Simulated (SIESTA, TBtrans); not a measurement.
## 11 atomic layers of Si(001) between NiSi2(001) leads (relaxed at zero bias, lead layers held): electron transport

Aim: how much does the transmission of 11 atomic layers of Si(001) between NiSi2(001) leads (relaxed at zero bias, lead layers held) hang on the level of theory, and what does each level cost? The current runs along the third cell vector; the first and last atoms are layers of the leads.

Program: SIESTA 5.4.2 and TBtrans 5.4.2. Level of theory: PBE, numerical atomic orbitals (DZP), PseudoDojo norm-conserving files converted to PSML; other levels are named step by step, in the first sound run; inputs show where later runs differ. Results are calculated unless marked as measured.

**1. The structure**

The cell holds 49 atoms: 12 Ni and 37 Si. Cell: a = 3.847 Å, b = 3.847 Å, c = 49.302 Å, α = 90.0°, β = 90.0°, γ = 90.0°. Regions: left electrode layer, 12 atoms (4 Ni and 8 Si); scattering region, 25 atoms (4 Ni and 21 Si); right electrode layer, 12 atoms (4 Ni and 8 Si). The structure's axis is c.

**2. Relaxation with the leads held**

Contact distances set the coupling to the leads, so they are relaxed before any transport step; the lead layers are held so that they stay copies of the electrode cell.

Input file RELAX.fdf:

```
SystemLabel RELAX
NumberOfAtoms 49
NumberOfSpecies 2
%block ChemicalSpeciesLabel
  1 28 Ni
  2 14 Si
%endblock ChemicalSpeciesLabel
LatticeConstant 1.0 Ang
%block LatticeVectors
  3.846661 0.000000 0.000000
  0.000000 3.846661 0.000000
  0.000000 0.000000 49.302500
%endblock LatticeVectors
AtomicCoordinatesFormat Ang
%block AtomicCoordinatesAndAtomicSpecies
  0.000000 0.000000 0.680000 1
  1.923330 0.000000 2.040000 2
  0.000000 1.923330 2.040000 2
  1.923330 1.923330 3.400000 1
  1.923330 0.000000 4.760000 2
  0.000000 1.923330 4.760000 2
  0.000000 0.000000 6.120000 1
  1.923330 0.000000 7.480000 2
  0.000000 1.923330 7.480000 2
  1.923330 1.923330 8.840000 1
  1.923330 0.000000 10.200000 2
  0.000000 1.923330 10.200000 2
  0.000000 0.000000 11.560000 1
  1.923330 0.000000 12.920000 2
  0.000000 1.923330 12.920000 2
  1.923330 1.923330 14.280000 1
  1.923330 0.000000 15.640000 2
  0.000000 1.923330 15.640000 2
  0.000000 0.000000 17.100000 2
  1.923330 0.000000 18.474250 2
  1.923330 1.923330 19.848500 2
  0.000000 1.923330 21.222750 2
  0.000000 0.000000 22.597000 2
  1.923330 0.000000 23.971250 2
  1.923330 1.923330 25.345500 2
  0.000000 1.923330 26.719750 2
  0.000000 0.000000 28.094000 2
  1.923330 0.000000 29.468250 2
  1.923330 1.923330 30.842500 2
  1.923330 0.000000 32.302500 2
  0.000000 1.923330 32.302500 2
  0.000000 0.000000 33.662500 1
  1.923330 0.000000 35.022500 2
  0.000000 1.923330 35.022500 2
  1.923330 1.923330 36.382500 1
  1.923330 0.000000 37.742500 2
  0.000000 1.923330 37.742500 2
  0.000000 0.000000 39.102500 1
  1.923330 0.000000 40.462500 2
  0.000000 1.923330 40.462500 2
  1.923330 1.923330 41.822500 1
  1.923330 0.000000 43.182500 2
  0.000000 1.923330 43.182500 2
  0.000000 0.000000 44.542500 1
  1.923330 0.000000 45.902500 2
  0.000000 1.923330 45.902500 2
  1.923330 1.923330 47.262500 1
  1.923330 0.000000 48.622500 2
  0.000000 1.923330 48.622500 2
%endblock AtomicCoordinatesAndAtomicSpecies
XC.Functional GGA
XC.Authors PBE
PAO.BasisSize DZP
PAO.EnergyShift 0.01 Ry
PAO.SplitNorm 0.15
Mesh.Cutoff 200 Ry
ElectronicTemperature 1200 K
Spin non-polarized
MaxSCFIterations 100
SCF.MustConverge false
SCF.DM.Tolerance 0.001
SCF.H.Tolerance 0.01 eV
SCF.Mixer.Method Pulay
SCF.Mixer.Weight 0.1
SCF.Mixer.History 8
WriteMullikenPop 1
%block kgrid.MonkhorstPack
  3 0 0 0.0
  0 3 0 0.0
  0 0 1 0.0
%endblock kgrid.MonkhorstPack
MD.TypeOfRun Broyden
MD.Steps 14
MD.MaxForceTol 0.1 eV/Ang
MD.MaxDispl 0.15 Ang
Geometry.Must.Converge false
WriteForces true
WriteMDXmol true
%block Geometry.Constraints
  atom [1 -- 12]
  atom [38 -- 49]
%endblock Geometry.Constraints
```

Run with:

```console
$ OMP_NUM_THREADS=1 mpirun -n 4 siesta RELAX.fdf > relax.out
```

The log of the run:

```text
[set-up: chosen lines alone; mixer, timer, moment and ruler lines and repeats of a warning are left out throughout]
                           *  WELCOME TO SIESTA  *
reinit: Reading from file RELAX.fdf
reinit: System Label: RELAX
Semicore shell(s) with  8 electrons included in the valence for Ni
%block PAO.Basis                 # Define Basis set
# WARNING: This information might be incomplete!
Ni                    5                    # Species label, number of l-shells
 n=3   0   1                         # n, l, Nzeta
   2.208
   1.000
 n=4   0   2                         # n, l, Nzeta
   6.167      4.453
   1.000      1.000
 n=3   1   1                         # n, l, Nzeta
   2.442
   1.000
 n=4   1   1                         # n, l, Nzeta
   6.167
   1.000
 n=3   2   2                         # n, l, Nzeta
   3.774      2.322
   1.000      1.000
Si                    2                    # Species label, number of l-shells
 n=3   0   2                         # n, l, Nzeta
   5.392      3.847
   1.000      1.000
 n=3   1   2 P   1                   # n, l, Nzeta, Polarization, NzetaPol
   6.844      4.952
   1.000      1.000
%endblock PAO.Basis
siesta: System type = bulk
initatomlists: Number of atoms, orbitals, and projectors:     49   709   882
redata: Spin configuration                          = none
redata: Mesh Cutoff                                 =   200.0000 Ry
redata: Max. number of SCF Iter                     =      100
Total number of electrons:   364.000000
siesta: k-grid: Number of k-points = 5
  [ 1 -- 12 ]
  [ 38 -- 49 ]
                        Begin Broyden opt. move =      0
Attempting to read DM from file... Failed...
InitMesh: MESH = 36 x 36 x 432 = 559872
InitMesh: Mesh cutoff (required, used) =   200.000   212.193 Ry
[...]
iscf     Eharris(eV)        E_KS(eV)     FreeEng(eV)     dDmax    Ef(eV) dHmax(eV)
   scf:    1   -55651.703717   -57962.709842   -57963.274082  1.716360 -2.905628205.792202
   scf:    2   662514.364476   174757.660542   174757.063954  2.981345 -8.361277**********
   scf:    3   -50165.338966   -52611.197125   -52611.904980  3.397465 -4.177585467.722800
   scf:    4   -59050.371688   -58998.025833   -58998.497804  0.935389 -3.790467 24.510798
   scf:    5   -58979.387066   -59024.049433   -59024.489268  0.116402 -3.823704 18.210924
   scf:    6   -59038.919330   -59037.770995   -59038.148164  0.057092 -3.871918  2.879446
   scf:    7   -59015.147889   -59030.731968   -59031.117242  0.020808 -3.878133 22.100042
   scf:    8   -59038.193883   -59038.136609   -59038.512410  0.016220 -3.881936  2.118183
   scf:    9   -59038.405212   -59038.276905   -59038.652265  0.011059 -3.882091  1.533750
   scf:   10   -59038.456245   -59038.372048   -59038.747140  0.009861 -3.881197  1.283966
   scf:   11   -59038.689659   -59038.552500   -59038.927527  0.026281 -3.878079  0.409679
   scf:   12   -59038.550089   -59038.553712   -59038.928110  0.000872 -3.878348  0.338029
[... 37 or more further cycles, with the geometry moves between them ...]
   scf:   18   -59038.813781   -59038.813790   -59039.176549  0.000097 -3.886398  0.005555
SCF Convergence by DM+H criterion
max |DM_out - DM_in|         :     0.0000969597
max |H_out - H_in|      (eV) :     0.0055554096
SCF cycle converged after 18 iterations
[...]
siesta: E_KS(eV) =           -59038.8138
[...]
Max    0.155483    constrained
[...]
Begin Broyden opt. move =      3
[...]
[... cut ...]
[...]
scf:    9   -59038.807845   -59038.795545   -59039.159827  0.000275 -3.884965  1.196658
   scf:   10   -59038.826511   -59038.818517   -59039.181433  0.000788 -3.887066  0.210874
   scf:   11   -59038.819793   -59038.819475   -59039.182122  0.000167 -3.887511  0.008626
SCF Convergence by DM+H criterion
max |DM_out - DM_in|         :     0.0001667189
max |H_out - H_in|      (eV) :     0.0086257111
SCF cycle converged after 11 iterations
[...]
siesta: E_KS(eV) =           -59038.8195
[...]
Max    0.079898    constrained
[...]
outcoor: Relaxed atomic coordinates (Ang):
[...]
siesta: Final energy (eV):
siesta:  Band Struct. =   -9936.510160
siesta:       Kinetic =   27389.239078
siesta:       Hartree =  155037.805161
siesta:         Edftu =       0.000000
siesta:       Eso     =       0.000000
siesta:    Ext. field =       0.000000
siesta:         Exch. =   -8023.649756
siesta:         Corr. =    -564.843503
siesta:     Bulk bias =       0.000000
siesta:   Exch.-corr. =   -8588.493259
siesta:  Ion-electron = -338475.146061
siesta:       Ion-ion =  105597.775607
siesta:       Ekinion =       0.000000
siesta: D3 dispersion =       0.000000
siesta:         Total =  -59038.819475
siesta:         Fermi =      -3.887511
[...]
WARNING: BASIS_ENTHALPY and BASIS_HARRIS_ENTHALPY files are deprecated. They will be removed in future releases.
[...]
Job completed
Job completed
```

Wall time 8.4 min (4 MPI ranks of Arm Neoverse N1, shared host); peak memory 1.3 GiB.

Relaxation path:

```tsv
step	energy less that of the first step (eV)
1	0.0000
2	-0.0643
3	-0.1738
```

The atoms that moved most (Å):

```tsv
atom	dx	dy	dz	length
Si17	0.000	0.000	-0.099	0.099
Si30	0.000	0.000	0.099	0.099
Si18	0.000	0.000	0.066	0.066
Si31	0.000	0.000	-0.066	0.066
Si20	0.000	0.000	0.028	0.028
Si28	0.000	0.000	-0.028	0.028
Si21	0.000	0.000	0.011	0.011
Si27	0.000	0.000	-0.011	0.011
```

This step gave:

* free energy: -59039.1821 eV
* Fermi energy: -3.888 eV
* orbitals: 709
* largest force component on a free atom: 0.07990 eV/Å
* geometry steps: 4

The path lists 3 of the run's 4 geometries; the energy of the last one is missing from the table. From the first geometry to the last the energy changes by -0.179 eV.

**3. The electrode**

This step: PBE, numerical atomic orbitals (DZP), PseudoDojo norm-conserving files converted to PSML; periodic bulk run (SIESTA 5.4.2).

System of this step: principal layer of the lead. The cell holds 12 atoms: 4 Ni and 8 Si. Its edges and angles: a = 3.847 Å, b = 3.847 Å, c = 10.880 Å, α = 90.0°, β = 90.0°, γ = 90.0°. The structure's axis is c.

The half-infinite leads enter through self-energies, which come from the Hamiltonian of one bulk principal layer. This run also gives the lead's Fermi level, to which the junction is matched.

Input file ELEC.fdf:

```
SystemLabel ELEC
NumberOfAtoms 12
NumberOfSpecies 2
%block ChemicalSpeciesLabel
  1 28 Ni
  2 14 Si
%endblock ChemicalSpeciesLabel
LatticeConstant 1.0 Ang
%block LatticeVectors
  3.846661 0.000000 0.000000
  0.000000 3.846661 0.000000
  0.000000 0.000000 10.880000
%endblock LatticeVectors
AtomicCoordinatesFormat Ang
%block AtomicCoordinatesAndAtomicSpecies
  0.000000 0.000000 0.680000 1
  1.923330 0.000000 2.040000 2
  0.000000 1.923330 2.040000 2
  1.923330 1.923330 3.400000 1
  1.923330 0.000000 4.760000 2
  0.000000 1.923330 4.760000 2
  0.000000 0.000000 6.120000 1
  1.923330 0.000000 7.480000 2
  0.000000 1.923330 7.480000 2
  1.923330 1.923330 8.840000 1
  1.923330 0.000000 10.200000 2
  0.000000 1.923330 10.200000 2
%endblock AtomicCoordinatesAndAtomicSpecies
XC.Functional GGA
XC.Authors PBE
PAO.BasisSize DZP
PAO.EnergyShift 0.01 Ry
PAO.SplitNorm 0.15
Mesh.Cutoff 300 Ry
ElectronicTemperature 300 K
Spin non-polarized
MaxSCFIterations 200
SCF.MustConverge true
SCF.DM.Tolerance 0.0001
SCF.H.Tolerance 0.001 eV
SCF.Mixer.Method Pulay
SCF.Mixer.Weight 0.05
SCF.Mixer.History 10
WriteMullikenPop 1
%block kgrid.MonkhorstPack
  6 0 0 0.0
  0 6 0 0.0
  0 0 10 0.0
%endblock kgrid.MonkhorstPack
Diag.ParallelOverK true
TS.HS.Save true
TS.DE.Save true
```

Run with:

```console
$ OMP_NUM_THREADS=1 mpirun -n 4 siesta ELEC.fdf > periodic.lead.out
```

The log of the run:

```text
[set-up: chosen lines alone; mixer, timer, moment and ruler lines and repeats of a warning are left out throughout]
                           *  WELCOME TO SIESTA  *
reinit: Reading from file ELEC.fdf
reinit: System Label: ELEC
Semicore shell(s) with  8 electrons included in the valence for Ni
%block PAO.Basis                 # Define Basis set
# WARNING: This information might be incomplete!
Ni                    5                    # Species label, number of l-shells
 n=3   0   1                         # n, l, Nzeta
   2.208
   1.000
 n=4   0   2                         # n, l, Nzeta
   6.167      4.453
   1.000      1.000
 n=3   1   1                         # n, l, Nzeta
   2.442
   1.000
 n=4   1   1                         # n, l, Nzeta
   6.167
   1.000
 n=3   2   2                         # n, l, Nzeta
   3.774      2.322
   1.000      1.000
Si                    2                    # Species label, number of l-shells
 n=3   0   2                         # n, l, Nzeta
   5.392      3.847
   1.000      1.000
 n=3   1   2 P   1                   # n, l, Nzeta, Polarization, NzetaPol
   6.844      4.952
   1.000      1.000
%endblock PAO.Basis
siesta: System type = bulk
initatomlists: Number of atoms, orbitals, and projectors:     12   180   216
redata: Spin configuration                          = none
redata: Mesh Cutoff                                 =   300.0000 Ry
redata: Max. number of SCF Iter                     =      200
Total number of electrons:   104.000000
siesta: k-grid: Number of k-points = 204
Attempting to read DM from file... Failed...
InitMesh: MESH = 48 x 48 x 120 = 276480
InitMesh: Mesh cutoff (required, used) =   300.000   336.207 Ry
[...]
iscf     Eharris(eV)        E_KS(eV)     FreeEng(eV)     dDmax    Ef(eV) dHmax(eV)
   scf:    1   -18777.183513   -19062.535487   -19062.541003  1.597905 -2.177075 38.068477
   scf:    2   -19205.392077   -19143.974505   -19143.979921  0.187295 -2.601278 21.899281
   scf:    3   -19191.070126   -19182.183376   -19182.193745  0.189200 -3.497025  2.023338
   scf:    4   -19178.293443   -19181.232548   -19181.239937  0.065159 -3.787341  3.479572
   scf:    5   -19182.729747   -19182.056577   -19182.064379  0.049859 -3.746356  2.400752
   scf:    6   -19182.173423   -19182.512414   -19182.521744  0.023427 -3.576687  0.840289
   scf:    7   -19182.588806   -19182.573654   -19182.582074  0.006071 -3.618702  0.049018
   scf:    8   -19182.571824   -19182.573442   -19182.581715  0.002244 -3.623916  0.091742
   scf:    9   -19182.574336   -19182.574044   -19182.582371  0.000520 -3.620293  0.026455
   scf:   10   -19182.573887   -19182.574038   -19182.582404  0.000353 -3.617942  0.018081
   scf:   11   -19182.574068   -19182.574054   -19182.582416  0.000074 -3.618247  0.013499
mix: Pulay -- inversion failed, > SVD [rank/size] 4 / 9
   scf:   12   -19182.574049   -19182.574051   -19182.582414  0.000011 -3.618196  0.014276
   scf:   13   -19182.574096   -19182.574080   -19182.582431  0.000100 -3.618898  0.000961
   scf:   14   -19182.574082   -19182.574081   -19182.582431  0.000007 -3.618950  0.000012
SCF Convergence by DM+H criterion
max |DM_out - DM_in|         :     0.0000073206
max |H_out - H_in|      (eV) :     0.0000118662
SCF cycle converged after 14 iterations
[...]
siesta: E_KS(eV) =           -19182.5741
[...]
Max    0.000005    constrained
[...]
siesta: Final energy (eV):
siesta:  Band Struct. =   -3127.168437
siesta:       Kinetic =    8947.798255
siesta:       Hartree =    7856.340555
siesta:         Edftu =       0.000000
siesta:       Eso     =       0.000000
siesta:    Ext. field =       0.000000
siesta:         Exch. =   -2513.966999
siesta:         Corr. =    -165.700561
siesta:     Bulk bias =       0.000000
siesta:   Exch.-corr. =   -2679.667560
siesta:  Ion-electron =  -25004.044324
siesta:       Ion-ion =   -8303.001007
siesta:       Ekinion =       0.000000
siesta: D3 dispersion =       0.000000
siesta:         Total =  -19182.574081
siesta:         Fermi =      -3.618950
[...]
WARNING: BASIS_ENTHALPY and BASIS_HARRIS_ENTHALPY files are deprecated. They will be removed in future releases.
[...]
Mulliken Atomic Populations:
Atom #   charge [q] valence [e]  Species
     1     0.341041   17.658959  Ni
     2    -0.170521    4.170521  Si
     3    -0.170521    4.170521  Si
     4     0.341041   17.658959  Ni
     5    -0.170521    4.170521  Si
     6    -0.170521    4.170521  Si
     7     0.341041   17.658959  Ni
     8    -0.170521    4.170521  Si
     9    -0.170521    4.170521  Si
    10     0.341041   17.658959  Ni
    11    -0.170521    4.170521  Si
    12    -0.170521    4.170521  Si
--------------------
 Total     0.000000
[...]
Job completed
Job completed
```

Wall time 71 s (4 MPI ranks); peak memory 0.95 GiB.

This step gave:

```
free energy                                    : -19182.5824 eV
Fermi energy                                   : -3.619 eV
orbitals                                       : 180
largest coupling past the next principal layer : 0 eV
```

SIESTA lists orbital radii in bohr. The longest on the lead's atoms, 6.84 bohr, is 3.62 Å, so two such orbitals overlap up to 7.24 Å; the nearest atoms of layers two apart are 12.39 Å apart. The projectors of the pseudopotentials let the Hamiltonian reach a little farther than the overlap.

The open system couples each principal layer to its neighbours alone. The stored Hamiltonian has no element past the next layer.

(Continued in part 2 of 3.)

[Logs are printed without paths, hosts, clocks, repeated set-up lines and the standing remarks that a program may print on its own settings, such as how far it seeks lower states.]

[Hosts, paths, dates, database ids (printed as entryN), source tags and the programs' standing remarks are cut or masked in the printed files.]

[The hand estimate by Mott's formula is printed only where it lies within 25 % of the full integral.]
